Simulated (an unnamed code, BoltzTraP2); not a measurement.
# Band extrema and thermoelectric coefficients of BeP2C (invented, chalcopyrite type)

How do electrons and holes move in BeP2C (invented, chalcopyrite type)? Find the band edges, their curvature and the transport coefficients against doping.

Program: the unnamed code. Level of theory: DFT PBEsol, scalar-relativistic, plane waves, PAW. Results are calculated unless marked as measured.

## (1) Set-up

Symmetry: I-42d, No. 122, tetragonal system. The conventional cell has a = 4.526 Å, b = 4.526 Å, c = 9.053 Å, α = 90.00°, β = 90.00°, γ = 90.00°. Be has 4 P at 1.96 Å nearest. Nearest to C lie 4 P at 1.96 Å. Nearest to P lie 2 Be at 1.96 Å and 2 C at 1.96 Å. Farther neighbours are not listed.

## (2) A first look on a coarse mesh

A coarse mesh with broad smearing shows cheaply whether there is a gap and how far the cell is from rest. The later settings follow from it.

File input.yaml:

```yaml
crystal:
  lattice:
    - [-2.26321, 2.26321, 4.52643]
    - [2.26321, -2.26321, 4.52643]
    - [2.26321, 2.26321, -4.52643]
  atoms:
    - { symbol: Be, position: [0.0, 0.0, 0.0] }
    - { symbol: Be, position: [0.75, 0.25, 0.5] }
    - { symbol: C, position: [0.5, 0.5, 0.0] }
    - { symbol: C, position: [0.25, 0.75, 0.5] }
    - { symbol: P, position: [0.375, 0.875, 1.0] }
    - { symbol: P, position: [0.875, 0.375, 0.0] }
    - { symbol: P, position: [0.125, 0.125, 0.5] }
    - { symbol: P, position: [0.625, 0.625, 0.5] }
kpoints:
  mp_grid: { grid: [6, 6, 6] }
hamiltonian:
  xc: pbesol
scf:
  occupations: { method: gaussian, width: 0.1 }
output:
  forces: true
  stress: true
  eigenvalues: true
```

Started as:

```sh
dft run input.yaml --threads 4 --pin off --max-ram 9216MiB --backend cpu --events-out ev --progress --plain --runs-dir out
```

Numbers of over 12 decimals in the logs are rounded to 6 here.

Output:

```text
Engine: dft, x86_64-unknown-linux-gnu
Pseudopotentials: kind: paw
Pseudopotential: Be, paw, valence charge 2, recommended cutoff 420 eV (normal), Be.paw
Pseudopotential: C, paw, valence charge 4, recommended cutoff 420 eV (normal), C.paw
Pseudopotential: P, paw, valence charge 5, recommended cutoff 420 eV (normal), P.paw
Functional definition: PBEsol
  exchange = pbesol_x
  correlation = pbesol_c
Crystal: 8 atoms, lattice volume = 92.740 Å³
Basis set: ecut = 420 eV, 1807 PW (Γ), exchange–correlation on 80×80×80 points (8 copies of the dense FFT grid, shifted against one another)
Bands: 24, of which v1, the nominal top of the filled ones, is band 16 counted from 1 (15 counted from 0)
Symmetry: 8 space group operations
Space group: I-42d (ITA 122), of the structure as read, at distance tolerance 4.5e-5 Å
k-points: 30 of 216 (time reversal used)
Non-local potential: Be, projectors of the file, l = 0: 2, l = 1: 2, l = 2: 1
Non-local potential: C, projectors of the file, l = 0: 2, l = 1: 2, l = 2: 1
Non-local potential: P, projectors of the file, l = 0: 2, l = 1: 2, l = 2: 2
PAW form: soft (Blöchl's): semilocal exchange-correlation on the pseudo side does not see the compensation charge
PAW frozen core: Be, regenerated for the run's functional, and the local potential with it (the file was generated under x = pbe(κ = 0.804, μ = 0.219515), c = pbe(β = 0.066725))
PAW frozen core: C, regenerated for the run's functional, and the local potential with it (the file was generated under x = pbe(κ = 0.804, μ = 0.219515), c = pbe(β = 0.066725))
PAW frozen core: P, regenerated for the run's functional, and the local potential with it (the file was generated under x = pbe(κ = 0.804, μ = 0.219515), c = pbe(β = 0.066725))
PAW one-centre angular grid: Be, 110 points (default); XC on 64 Gauss nodes
PAW one-centre angular grid: C, 110 points (default); XC on 64 Gauss nodes
PAW one-centre angular grid: P, 110 points (default); XC on 64 Gauss nodes
Initial density: superposition of atomic densities (neutral atoms: chi_scale 0, normalization atom), corrected by the library's trained network
Initial wavefunctions: pseudopotential atomic-orbital guess
Functional: x = pbesol(κ = 0.804, μ = 0.123457), c = pbesol(β = 0.046)
SCF iter   1: F=—  HF=-3633.064414 eV  |F-HF|=—  |Δ(HF+E_count)|=         —  Δρ=6.59e-3  dr2=4.27e-2  ethr=1.77e-3  ⟨swp⟩=7.6  Hψ=4546  notcnv=0
preconditioner: auto → none  [insulator: Δε(μ)=0.464 eV  Ē_g=10.521 eV  σ=0.100 eV  W_gap=1.00  n_scr=14 (ndim 8)  ℏωp=21.8 eV  f_vac=0.000  D(μ)=0.00/eV (n_scr^D=0)  ε∞_Penn≈5.3]
SCF iter   2: F=—  HF=-3633.053921 eV  |F-HF|=—  |Δ(HF+E_count)|=   1.05e-2  Δρ=2.12e-3  dr2=4.36e-3  ethr=1.34e-4  ⟨swp⟩=2.4  Hψ=1437  notcnv=0
SCF iter   3: F=—  HF=-3633.053000 eV  |F-HF|=—  |Δ(HF+E_count)|=   9.21e-4  Δρ=5.73e-4  dr2=4.05e-4  ethr=1.36e-5  ⟨swp⟩=2.5  Hψ=1053  notcnv=0
automatic band count: iteration 3 solves 23 bands in place of 24: the levels show a gap, and the empty bands left out lie too high to hold charge; the band table lists the bands solved (type scf.n_extra_bands for more)
SCF iter   4: F=—  HF=-3633.052914 eV  |F-HF|=—  |Δ(HF+E_count)|=   8.54e-5  Δρ=1.95e-4  dr2=1.69e-5  ethr=1.27e-6  ⟨swp⟩=2.3  Hψ=965  notcnv=0
SCF iter   5: F=—  HF=-3633.052917 eV  |F-HF|=—  |Δ(HF+E_count)|=   2.71e-6  Δρ=4.37e-5  dr2=8.43e-7  ethr=5.29e-8  ⟨swp⟩=1.8  Hψ=943  notcnv=0
SCF iter   6: F=-3633.052917 eV  HF=-3633.052917 eV  |F-HF|=6.49e-9  |Δ(HF+E_count)|=   3.66e-7  Δρ=4.31e-6  dr2=1.50e-8  ethr=3.13e-10  ⟨swp⟩=9.3  Hψ=3412  notcnv=0
SCF 1 converged in 6 iterations: F = -3633.052917 eV  dr2 = 1.50e-8
  greatest PAW one-centre occupation: 0.784 electrons in one spin orbital (limit 2), on the P atom at site 7 (counted from 0), in its partial waves of l = 0
SCF converged after 6 iterations
Free energy (F): -3633.052917 eV
Harris-Foulkes:  -3633.052917 eV  (|F-HF|=6.49e-9)
Internal energy: -3633.052916 eV  (E = F + TS)
E sigma→0 (E₀):  -3633.052916 eV
Entropy (-TS):   -0.000002 eV (-0.000 meV/atom)
Fermi energy:    9.283429 eV
--- Per-component energies (eV) ---
  E_band       = 77.475598
  E_kinetic    = 509.864639
  E_local      = -380.606047  (includes V_loc(G=0)·N_el)
  E_nonlocal   = 199.831359
  E_hartree    = 101.547593
  E_xc         = -383.049186
  E_vxc        = -408.630780  (∫ρ·V_xc dr)
  E_paw        = -2521.273868  (= ΣΔE_a)
  E_vpaw       = -46.078466  (= ΣTr[D̂ρ^β])
  E_aug_tail   = 0.000021  (compensation charges beyond the density's cutoff)
  E_ewald      = -1159.613073
  E_core_change = 0.245648  (= ΣΔE_core)
  E_smearing   = -0.000002  (= −TS)
  E_closure    = 0.000000  (closes the sum)
  Σ components = -3633.052917   (vs F -3633.052917, Δ=0.00e0)
--- Forces (eV/Å), atoms counted from 1 ---
  atom   1  Be     0.00000000     0.00000000     0.00000000
  atom   2  Be     0.00000000     0.00000000     0.00000000
  atom   3  C     -0.00000000     0.00000000     0.00000000
  atom   4  C     -0.00000000     0.00000000     0.00000000
  atom   5  P     -2.99946986     0.00000000     0.00000000
  atom   6  P      2.99946986    -0.00000000     0.00000000
  atom   7  P     -0.00000000     2.99946986     0.00000000
  atom   8  P     -0.00000000    -2.99946986     0.00000000
  max |Σ_I F_I| component: 4.44e-16 eV/Å
--- Stress (GPa, compression-positive) ---
        4.538699       0.000000       0.000000
        0.000000       4.538699      -0.000000
        0.000000      -0.000000       2.334173
  P = ⅓ Tr σ = 3.8039 GPa (38.039 kbar)
--- Band table (eV; the first three rows and the last of 30) ---
  k-point 0: bands = [... 12 lower, 5.3245, 8.8395, 9.0284, 9.0284, 10.3481, 10.5141, 12.0948, 12.2407, ... 3 higher]
  k-point 1: bands = [... 12 lower, 5.7313, 7.4706, 7.8601, 8.9188, 10.6559, 12.2233, 12.3251, 12.5508, ... 3 higher]
  k-point 2: bands = [... 12 lower, 6.2168, 6.3136, 7.4305, 8.5728, 11.1752, 12.0224, 12.6974, 12.9506, ... 3 higher]
  k-point 29: bands = [... 12 lower, 6.2328, 6.2328, 7.1649, 7.1649, 9.5384, 9.5384, 10.7324, 10.7324, ... 3 higher]
```

Elapsed: 1.7 s, on 4 threads of Intel Xeon Platinum 8259CL at 2.50GHz (Skylake/Cascade Lake), shared host; peak memory 0.44 GiB; 6.1 s of CPU time.

The column dr2 measures how far the density is from self-consistency, as an energy; F and HF (Harris–Foulkes) agree once it is small.

Numbers from this step:

* free energy: -3633.0529 eV
* pressure: 3.804 GPa
* energy per atom: -454.1316 eV
* volume per atom: 11.59 Å³
* VBM k: 0, 0, 0
* CBM k: -0.5, -0.5, -0.5
* gap on the ground-state mesh: 0.5100 eV
* direct gap on the ground-state mesh: 1.320 eV

Force by atom:

| atom | x (eV/Å) | y (eV/Å) | z (eV/Å) | size |
| --- | --- | --- | --- | --- |
| Be1 | 0.00 | 0.00 | 0.00 | 0.00 |
| Be2 | 0.00 | 0.00 | 0.00 | 0.00 |
| C3 | 0.00 | 0.00 | 0.00 | 0.00 |
| C4 | 0.00 | 0.00 | 0.00 | 0.00 |
| P5 | -3.00 | 0.00 | 0.00 | 3.00 |
| P6 | 3.00 | 0.00 | 0.00 | 3.00 |
| P7 | 0.00 | 3.00 | 0.00 | 3.00 |
| P8 | 0.00 | -3.00 | 0.00 | 3.00 |

The cell starts compressed (3.8 GPa), and the mesh shows a gap of 0.51 eV.

## (3) Rough relaxation

The start is far from rest, so a rough relaxation on the coarse mesh comes first.

input.yaml: that of step 2 with these lines changed.

```diff
@@ -24 +24,6 @@
   eigenvalues: true
+relax:
+  adjacent_minimum: "off"
+  f_tol: 0.05
+  max_steps: 80
+  cell: { stress_tol: 0.5 }
```

Output:

```text
[...]
Crystal: 8 atoms, lattice volume = 92.740 Å³
Basis set: ecut = 420 eV, 1807 PW (Γ), exchange–correlation on 80×80×80 points (8 copies of the dense FFT grid, shifted against one another)
Bands: 24, of which v1, the nominal top of the filled ones, is band 16 counted from 1 (15 counted from 0)
Symmetry: 8 space group operations
[...]
k-points: 30 of 216 (time reversal used)
[...]
SCF iter   1: F=—  HF=-3633.064415 eV  |F-HF|=—  |Δ(HF+E_count)|=         —  Δρ=6.59e-3  dr2=4.27e-2  ethr=1.77e-3  ⟨swp⟩=7.6  Hψ=4546  notcnv=0
[...]
SCF iter   6: F=-3633.052917 eV  HF=-3633.052917 eV  |F-HF|=6.54e-9  |Δ(HF+E_count)|=   3.67e-7  Δρ=4.32e-6  dr2=1.51e-8  ethr=3.13e-10  ⟨swp⟩=10.4  Hψ=3769  notcnv=0
SCF 1 converged in 6 iterations: F = -3633.052917 eV  dr2 = 1.51e-8
[...]
relax step   1: F+E_penalty+E_count = -3633.05291726 eV  Δ(F+E_penalty+E_count) = +0.000e0 eV  max|allowed force component| = 2.999e0 eV/Å  Δτ_max = 0.0000 Å  P = +3.804 GPa  Ω = 92.740 Å³  (6 SCF iters, dr2 threshold 1.00e-7 eV, accepted)
Crystal: 8 atoms, lattice volume = 93.920 Å³
Basis set: ecut = 420 eV, 1839 PW (Γ), exchange–correlation on 80×80×80 points (8 copies of the dense FFT grid, shifted against one another)
[...]
iter 1 solved again at ethr=4.69e-4 eV; its pass at ethr=3.10e-3 eV (dr2=1.50e-1 eV) is discarded
[...]
SCF iter   6: F=-3633.792248 eV  HF=-3633.792248 eV  |F-HF|=4.28e-9  |Δ(HF+E_count)|=   8.31e-9  Δρ=2.46e-6  dr2=6.27e-9  ethr=7.23e-10  ⟨swp⟩=4.3  Hψ=3519  notcnv=0
SCF 2 converged in 6 iterations: F = -3633.792248 eV  dr2 = 6.27e-9
[...]
relax step   2: F+E_penalty+E_count = -3633.79224815 eV  Δ(F+E_penalty+E_count) = -7.393e-1 eV  max|allowed force component| = 1.455e0 eV/Å  Δτ_max = 0.0789 Å  P = +1.895 GPa  Ω = 93.920 Å³  energy of the carried Pulay correction = -1.104e-3 eV  (6 SCF iters, dr2 threshold 8.00e-7 eV, accepted)
Crystal: 8 atoms, lattice volume = 95.066 Å³
Basis set: ecut = 420 eV, 1895 PW (Γ), exchange–correlation on 80×80×80 points (8 copies of the dense FFT grid, shifted against one another)
[...]
SCF iter   6: F=-3634.037873 eV  HF=-3634.037873 eV  |F-HF|=1.01e-8  |Δ(HF+E_count)|=   2.92e-8  Δρ=4.32e-6  dr2=1.58e-8  ethr=9.61e-10  ⟨swp⟩=5.1  Hψ=3467  notcnv=0
SCF 3 converged in 6 iterations: F = -3634.037873 eV  dr2 = 1.58e-8
[...]
relax step   3: F+E_penalty+E_count = -3634.03787313 eV  Δ(F+E_penalty+E_count) = -2.456e-1 eV  max|allowed force component| = 2.730e-3 eV/Å  Δτ_max = 0.0786 Å  P = +1.216 GPa  Ω = 95.066 Å³  energy of the carried Pulay correction = -2.162e-3 eV  (6 SCF iters, dr2 threshold 8.00e-7 eV, accepted)
[...]
relax step   4: F+E_penalty+E_count = -3634.04239950 eV  Δ(F+E_penalty+E_count) = -4.526e-3 eV  max|allowed force component| = 1.484e-2 eV/Å  Δτ_max = 0.0001 Å  P = -0.207 GPa  Ω = 96.000 Å³  energy of the carried Pulay correction = -3.015e-3 eV  (6 SCF iters, dr2 threshold 8.00e-7 eV, accepted)
[...]
relax step   5: F+E_penalty+E_count = -3634.04300446 eV  Δ(F+E_penalty+E_count) = -6.050e-4 eV  max|allowed force component| = 2.328e-3 eV/Å  Δτ_max = 0.0005 Å  P = -0.020 GPa  Ω = 95.866 Å³  energy of the carried Pulay correction = -2.893e-3 eV  (6 SCF iters, dr2 threshold 8.00e-7 eV, accepted)
[...]
SCF iter   6: F=-3634.047268 eV  HF=-3634.047268 eV  |F-HF|=4.55e-13  |Δ(HF+E_count)|=  1.05e-11  Δρ=3.53e-8  dr2=4.08e-13  ethr=1.00e-12  ⟨swp⟩=3.3  Hψ=2565  notcnv=0
SCF 6 converged in 6 iterations: F = -3634.047268 eV  dr2 = 4.08e-13
[...]
relax step   6: F+E_penalty+E_count = -3634.04726802 eV  Δ(F+E_penalty+E_count) = -4.264e-3 eV  max|allowed force component| = 2.146e-3 eV/Å  Δτ_max = 0.0000 Å  P = +0.047 GPa  Ω = 95.866 Å³  stress off target by 7.10e-2 GPa  SCF on the basis re-selected at this cell (its energy is not comparable with the rows above)  (6 SCF iters)
basis re-selected at this cell: Δ(F+E_penalty+E_count) = -4.264e-3 eV, ΔP = +0.067 GPa vs the last step (what re-selecting the basis moved, of the pressure what is left beyond the Pulay correction that the steps carried, after the strain that the cell walked since its last selection, with what the two solves' SCF thresholds leave and, on support functions, any second-order correction that the steps lacked; it is no m [...]
SCF converged after 6 iterations
Free energy (F): -3634.047268 eV
[...]
Internal energy: -3634.047268 eV  (E = F + TS)
E sigma→0 (E₀):  -3634.047268 eV
Fermi energy:    9.035254 eV
[...]
--- Forces (eV/Å), atoms counted from 1 ---
  atom   1  Be     0.00000000     0.00000000     0.00000000
  atom   2  Be     0.00000000    -0.00000000     0.00000000
  atom   3  C     -0.00000000     0.00000000     0.00000000
  atom   4  C     -0.00000000    -0.00000000     0.00000000
  atom   5  P     -0.00214611     0.00000000    -0.00000000
  atom   6  P      0.00214611     0.00000000     0.00000000
  atom   7  P     -0.00000000     0.00214611    -0.00000000
  atom   8  P      0.00000000    -0.00214611     0.00000000
  max |Σ_I F_I| component: 4.68e-17 eV/Å
--- Stress (GPa, compression-positive) ---
        0.071012      -0.000000       0.000000
       -0.000000       0.071012      -0.000000
       -0.000000      -0.000000      -0.001967
  P = ⅓ Tr σ = 0.0467 GPa (0.467 kbar)
--- Band table (eV; the first three rows and the last of 30) ---
  k-point 0: bands = [... 12 lower, 5.2840, 8.4286, 8.4335, 8.4335, 9.7599, 10.5638, 11.9138, 11.9138, ... 4 higher]
  k-point 1: bands = [... 12 lower, 5.5379, 7.1530, 7.7246, 8.3188, 10.3287, 11.8899, 12.1240, 12.1880, ... 4 higher]
  k-point 2: bands = [... 12 lower, 5.9845, 6.2399, 7.4761, 8.1001, 10.9429, 11.9432, 12.4170, 12.4199, ... 4 higher]
  k-point 29: bands = [... 12 lower, 6.2132, 6.2132, 7.2640, 7.2640, 9.6350, 9.6350, 10.6506, 10.6506, ... 4 higher]
--- Relaxed structure (5 steps of the walk, 5 accepted, 1 SCFs on fresh bases) ---
  F+E_penalty+E_count = -3634.04726802 eV   max|allowed force component| = 2.146e-3 eV/Å   (the final SCF, on the basis selected at the relaxed cell)
  cell:  # Å, volume = 95.8656 Å³
    - [-2.321138, 2.321138, 4.448371]
    - [2.321138, -2.321138, 4.448371]
    - [2.321138, 2.321138, -4.448371]
  atoms:
    - { symbol: Be, position: [0, 0, 0] }
    - { symbol: Be, position: [0.75, 0.250000, 0.5] }
    - { symbol: C, position: [0.500000, 0.500000, 0] }
    - { symbol: C, position: [0.250000, 0.75, 0.5] }
    - { symbol: P, position: [0.375, 0.840292, 0.965292] }
    - { symbol: P, position: [0.875, 0.409708, 0.034708] }
    - { symbol: P, position: [0.159708, 0.125, 0.534708] }
    - { symbol: P, position: [0.590292, 0.625, 0.465292] }
```

It took 12 s on 4 threads; peak memory 0.45 GiB.

Relaxation path:

```
step  energy less that of the first step (eV)  largest force component (eV/Å)  pressure (GPa)  volume (Å³)
   1                                   0.0000                          2.9995            3.80        92.74
   2                                  -0.7393                          1.4553            1.89        93.92
   3                                  -0.9850                          0.0027            1.22        95.07
   4                                  -0.9895                          0.0148           -0.21        96.00
   5                                  -0.9901                          0.0023           -0.02        95.87
  6*                                  -0.9944                          0.0021            0.05        95.87
```

Relaxation steps marked * repeat the geometry before them on a plane-wave basis chosen anew for their cell, so energy and pressure can jump there.

The run keeps the 8 symmetry operations that it works with, so distortions that break them were not tested.

```
conventional cell, symmetrised  before  after  change
                         a (Å)   4.526  4.642  +2.6 %
                         b (Å)   4.526  4.642  +2.6 %
                         c (Å)   9.053  8.897  -1.7 %
              volume (Å³/atom)   11.59  11.98  +3.4 %
```

The atoms that moved most (Å, as changes of fractional coordinates times the final cell):

```csv
atom,dx,dy,dz,length
P8,0.000,-0.161,0.000,0.161
P7,0.000,0.161,0.000,0.161
P6,0.161,0.000,0.000,0.161
P5,-0.161,0.000,0.000,0.161
```

Numbers from this step:

```yaml
free_energy: -3634.0473 eV
pressure: 0.04669 GPa
energy_per_atom: -454.2559 eV
volume_per_atom: 11.98 Å³
gap_on_the_ground_state_mesh: 1.202 eV
direct_gap_on_the_ground_state_mesh: 1.326 eV
```

The relaxation ends with a largest force component of 0.0021 eV/Å and a pressure of 0.05 GPa.

## (4) Relaxation

Gaps and masses hang on the geometry, which is therefore relaxed at this level first.

File input.yaml:

```yaml
crystal:
  lattice:
    - [-2.3211377865, 2.3211377865, 4.4483709637]
    - [2.3211377865, -2.3211377865, 4.4483709637]
    - [2.3211377865, 2.3211377865, -4.4483709637]
  atoms:
    - { symbol: Be, position: [0.0, 0.0, 0.0] }
    - { symbol: Be, position: [0.75, 0.25, 0.5] }
    - { symbol: C, position: [0.5, 0.5, 0.0] }
    - { symbol: C, position: [0.25, 0.75, 0.5] }
    - { symbol: P, position: [0.375, 0.8402924882, 0.9652924882] }
    - { symbol: P, position: [0.875, 0.4097075118, 0.0347075118] }
    - { symbol: P, position: [0.1597075118, 0.125, 0.5347075118] }
    - { symbol: P, position: [0.5902924882, 0.625, 0.4652924882] }
kpoints:
  mp_grid: { grid: [8, 8, 8] }
hamiltonian:
  xc: pbesol
scf:
  occupations: { method: gaussian, width: 0.02 }
output:
  forces: true
  stress: true
  eigenvalues: true
relax:
  adjacent_minimum: "off"
  f_tol: 0.005
  max_steps: 80
  cell: { stress_tol: 0.05 }
```

Output:

```text
[...]
Crystal: 8 atoms, lattice volume = 95.866 Å³
Basis set: ecut = 420 eV, 1895 PW (Γ), exchange–correlation on 80×80×80 points (8 copies of the dense FFT grid, shifted against one another)
Bands: 24, of which v1, the nominal top of the filled ones, is band 16 counted from 1 (15 counted from 0)
Symmetry: 8 space group operations
[...]
k-points: 59 of 512 (time reversal used)
[...]
- [2.321658, 2.321658, -4.447147]
  atoms:
    - { symbol: Be, position: [0, 0, 0] }
    - { symbol: Be, position: [0.750000, 0.250000, 0.500000] }
    - { symbol: C, position: [0.5, 0.5, 0] }
    - { symbol: C, position: [0.250000, 0.750000, 0.500000] }
    - { symbol: P, position: [0.375000, 0.840273, 0.965273] }
    - { symbol: P, position: [0.875, 0.409727, 0.034727] }
    - { symbol: P, position: [0.159727, 0.125, 0.534727] }
    - { symbol: P, position: [0.590273, 0.625, 0.465273] }
[key lines of the parts left out:]
SCF converged after 8 iterations
Free energy (F): -3634.047493 eV
Fermi energy:    9.031359 eV
P = ⅓ Tr σ = 0.0234 GPa (0.234 kbar)
```

The job ended after 11 s (4 threads; peak memory 0.55 GiB).

Little changed from the start: no atom moved by 0.005 Å and no cell edge by 0.1 %.

Numbers from this step:

```
free energy                         : -3634.0475 eV
pressure                            : 0.02337 GPa
volume per atom                     : 11.99 Å³
gap on the ground-state mesh        : 1.203 eV
direct gap on the ground-state mesh : 1.324 eV
```

[end of part 1 of 4]

[Launcher and loader lines and one remark on files are left out of these logs.]

[Logs are printed without paths, hosts, clocks, repeated set-up lines and the standing remarks that a program may print on its own settings, such as how far it seeks lower states.]

[Hosts, paths, dates, database ids (printed as entryN), source tags and the programs' standing remarks are cut or masked in the printed files.]
